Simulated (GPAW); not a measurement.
**Cl-GaAs-Cl chair monolayer: simulated STM images**

Aim: Tersoff-Hamann images of Cl-GaAs-Cl chair monolayer at several biases.

Calculated with GPAW 26.7.0; GPAW, PAW setups; layer in a repeated cell with vacuum, relaxation of atoms and in-plane cell, in the first sound run; inputs show where later runs differ.

### 1. Starting point

The cell holds 4 atoms: 2 Cl, 1 As and 1 Ga. Cell: a = 3.977 Å, b = 3.977 Å, c = 19.253 Å, α = 90.0°, β = 90.0°, γ = 120.0°. Vacuum lies along c.

### 2. Relaxation

The atoms are relaxed first, since the surface dipole, and with it the work function, follows the positions of the outer layers.

Contents of run.py:

```python
import json
import numpy as np
from ase import Atoms
from ase.filters import FrechetCellFilter
from ase.optimize import BFGS
from gpaw import GPAW, PW

slab = Atoms(
    ['Cl', 'As', 'Ga', 'Cl'],
    positions=[
        [1.98825, 1.14792, 7.00000],
        [1.98825, 1.14792, 9.21000],
        [-0.00000, 2.29583, 10.01333],
        [-0.00000, 2.29583, 12.25333]],
    cell=[[3.9765, 0.0, 0.0], [-1.98825, 3.44375, 0.0], [0.0, 0.0, 19.2533]],
    pbc=[True, True, True])

slab.calc = GPAW(mode=PW(600), xc='PBE', kpts={'size': (9, 9, 1), 'gamma': True},
                 occupations={'name': 'fermi-dirac', 'width': 0.05}, nbands='200%',
                 convergence={'density': 1e-05}, maxiter=200,
                 symmetry={'tolerance': 1e-3}, txt='slab.txt')
result = {}
# The in-plane cell is free; stress needs a cell that repeats along all three vectors
path = []
opt = BFGS(FrechetCellFilter(slab, mask=[1, 1, 0, 0, 0, 1]), maxstep=0.2)
opt.attach(lambda: path.append((slab.get_potential_energy(), slab.positions.tolist(), slab.get_forces().tolist())))
result['relaxed'] = bool(opt.run(fmax=0.02, steps=45))
result['path'] = path
result['cell'] = slab.cell.tolist()
print('in-plane lattice', slab.cell.cellpar().round(4)[[0, 1, 5]])
energy = slab.get_potential_energy()
fermi = slab.calc.get_fermi_level()
v = slab.calc.get_electrostatic_potential().mean((0, 1)) - fermi
n = slab.calc.get_pseudo_density().mean((0, 1))
L = slab.cell[2, 2]
z = np.arange(len(v)) * L / len(v)
low, high = slab.positions[:, 2].min(), slab.positions[:, 2].max()
below, above = np.interp([low - 4.8, high + 4.8], z, v)
slopes = [np.interp(x, z, np.gradient(v, z)) for x in (low - 4.8, high + 4.8)]
eps = np.array([[slab.calc.get_eigenvalues(k, s) for k in range(len(slab.calc.get_ibz_k_points()))]
                for s in range(slab.calc.get_number_of_spins())]) - fermi
top, bottom = eps[eps < 0].max(), eps[eps > 0].min()
dipole = slab.get_dipole_moment()[2]
print(f'energy {energy:.4f} eV, Fermi level {fermi:.4f} eV, dipole {dipole:.5f} e A')
print(f'potential 4.8 A off the faces, from the Fermi level: lower {below:.4f} eV, upper {above:.4f} eV')
print(f'slope of the potential there: lower {slopes[0]:.5f}, upper {slopes[1]:.5f} eV/A')
print(f'nearest levels on the mesh: {top:.4f} and {bottom:.4f} eV')
print('magnetic moment', round(slab.get_magnetic_moment(), 3))
result.update(energy=energy, fermi=fermi, dipole=dipole, below=below, above=above, slopes=slopes, edges=[top, bottom],
              z=z.tolist(), v=v.tolist(), n=n.tolist(), positions=slab.positions.tolist(),
              forces=slab.get_forces(apply_constraint=False).tolist(), moments=slab.get_magnetic_moments().tolist())
json.dump(result, open('result.json', 'w'))
```

Run with:

```
$ OMP_NUM_THREADS=1 OPENBLAS_NUM_THREADS=1 python run.py
```

The log of the run:

```text
Step          Energy          fmax
BFGS:    0      -13.457370        0.880865
BFGS:    1      -13.491478        0.655926
BFGS:    2      -13.535115        0.620158
BFGS:    3      -13.548717        0.604110
BFGS:    4      -13.634823        0.117228
BFGS:    5      -13.636340        0.116760
BFGS:    6      -13.637538        0.100182
BFGS:    7      -13.639219        0.058910
BFGS:    8      -13.640208        0.031126
BFGS:    9      -13.640346        0.007535
in-plane lattice [  4.203   4.203 120.   ]
energy -13.6403 eV, Fermi level -3.1831 eV, dipole -0.12194 e A
potential 4.8 A off the faces, from the Fermi level: lower 6.0984 eV, upper 6.4388 eV
slope of the potential there: lower -0.07482, upper -0.07484 eV/A
nearest levels on the mesh: -0.3759 and 0.3262 eV
magnetic moment 0.0
```

Elapsed: 5 min, on 1 thread of Intel Xeon Platinum 8488C (Sapphire Rapids), shared host; peak memory 0.41 GiB.

This step gave:

```yaml
dipole_along_the_normal: -0.1219 e·Å
levels_nearest_the_fermi_level_on_the_mesh: -0.3759, 0.3262 eV from the Fermi level
```

Table of electrostatic potential energy of an electron (without an applied field's), less the Fermi level, planar mean by z:

```
z (Å)  electrostatic potential energy of an electron (without an applied field's), less the Fermi level, planar mean (eV)
  0.0                                                                                                                6.27
  0.5                                                                                                                6.23
  1.0                                                                                                                6.19
  1.5                                                                                                                6.16
  2.0                                                                                                                6.12
  2.5                                                                                                                6.08
  3.0                                                                                                                6.04
  3.5                                                                                                                6.01
  4.0                                                                                                                5.97
  4.5                                                                                                                5.93
  5.0                                                                                                                5.88
  5.5                                                                                                                5.75
  6.0                                                                                                                5.17
  6.5                                                                                                                1.96
  7.0                                                                                                               -6.90
  7.5                                                                                                              -0.675
  8.0                                                                                                                2.92
  8.5                                                                                                               0.238
  9.0                                                                                                               -8.07
  9.5                                                                                                               -12.1
 10.0                                                                                                               -9.35
 10.5                                                                                                               -2.09
 11.0                                                                                                                2.81
 11.5                                                                                                                2.75
 12.0                                                                                                               -4.99
 12.5                                                                                                               -1.32
 13.0                                                                                                                5.13
 13.5                                                                                                                6.43
 14.0                                                                                                                6.61
 14.5                                                                                                                6.62
 15.0                                                                                                                6.58
 15.5                                                                                                                6.55
 16.0                                                                                                                6.51
 16.5                                                                                                                6.47
 17.0                                                                                                                6.44
 17.5                                                                                                                6.40
 18.0                                                                                                                6.36
 18.5                                                                                                                6.32
 19.0                                                                                                                6.29
```

The pseudo valence density, planar mean by z:

```
z (Å)  pseudo valence density, planar mean (e/Å³)
  3.5                                      6.5e-6
  4.0                                      3.7e-5
  4.5                                      2.2e-4
  5.0                                     0.00127
  5.5                                     0.00764
  6.0                                      0.0471
  6.5                                       0.213
  7.0                                       0.299
  7.5                                       0.270
  8.0                                       0.127
  8.5                                       0.139
  9.0                                       0.206
  9.5                                       0.272
 10.0                                       0.129
 10.5                                       0.136
 11.0                                      0.0983
 11.5                                       0.197
 12.0                                       0.303
 12.5                                       0.294
 13.0                                       0.107
 13.5                                      0.0198
 14.0                                     0.00332
 14.5                                      5.7e-4
 15.0                                      9.9e-5
 15.5                                      1.8e-5
```

The relaxation lowered the energy of the cell by 0.183 eV (energies extrapolated to zero smearing; the optimiser's log prints free energies). The largest force left on a free atom is 0.0037 eV/Å.

[end of part 1 of 2]

[Logs are printed without paths, hosts, clocks, repeated set-up lines and the standing remarks that a program may print on its own settings, such as how far it seeks lower states.]

[Hosts, paths, dates, database ids (printed as entryN), source tags and the programs' standing remarks are cut or masked in the printed files.]
